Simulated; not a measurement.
```cif
data_cdsiasp
_symmetry_space_group_name_H-M 'I2_12_12_1'
_symmetry_Int_Tables_number 24
_cell_length_a 5.7626
_cell_length_b 5.8394
_cell_length_c 10.7145
_cell_angle_alpha 90.000
_cell_angle_beta 90.000
_cell_angle_gamma 90.000
_cell_volume 360.54
loop_
_atom_site_label
_atom_site_type_symbol
_atom_site_symmetry_multiplicity
_atom_site_Wyckoff_symbol
_atom_site_fract_x
_atom_site_fract_y
_atom_site_fract_z
_atom_site_occupancy
Cd1 Cd 4 c 0.50000 0.75000 0.88277 1
As1 As 4 a 0.78827 0.00000 0.75000 1
P1 P 4 b 0.25000 0.04841 0.00000 1
Si1 Si 4 c 0.00000 0.25000 0.87914 1
_calc_subject 'CdSiAsP: relaxing a made-up structure'
_calc_method 'DFT, r2SCAN, plane-wave PAW, files of the set soft_1, scalar-relativistic, no spin, cell and ions relaxed at zero pressure; PAW set soft_1'
_calc_program 'unnamed code'
_calc_settings 'cutoff 500 eV, 7×7×7 k-mesh, Fermi-Dirac occupations, smearing width 0.05 eV, PAW set soft 1'
_calc_cost '1 run, 88 s in all on 4 threads of INTEL XEON PLATINUM 8581C at 2.30GHz (Emerald Rapids), shared host (the runs of this entry)'
_calc_space_group_relaxed 'I2_12_12_1'
_calc_conventional_cell 'a = 5.763, b = 5.839, c = 10.714 Å; α = 90.0°, β = 90.0°, γ = 90.0°'
_calc_volume_per_atom '22.53 Å³ (guess 23.81)'
```

[Logs are printed without paths, hosts, clocks, repeated set-up lines and the standing remarks that a program may print on its own settings, such as how far it seeks lower states.]

[Hosts, paths, dates, database ids (printed as entryN), source tags and the programs' standing remarks are cut or masked in the printed files.]
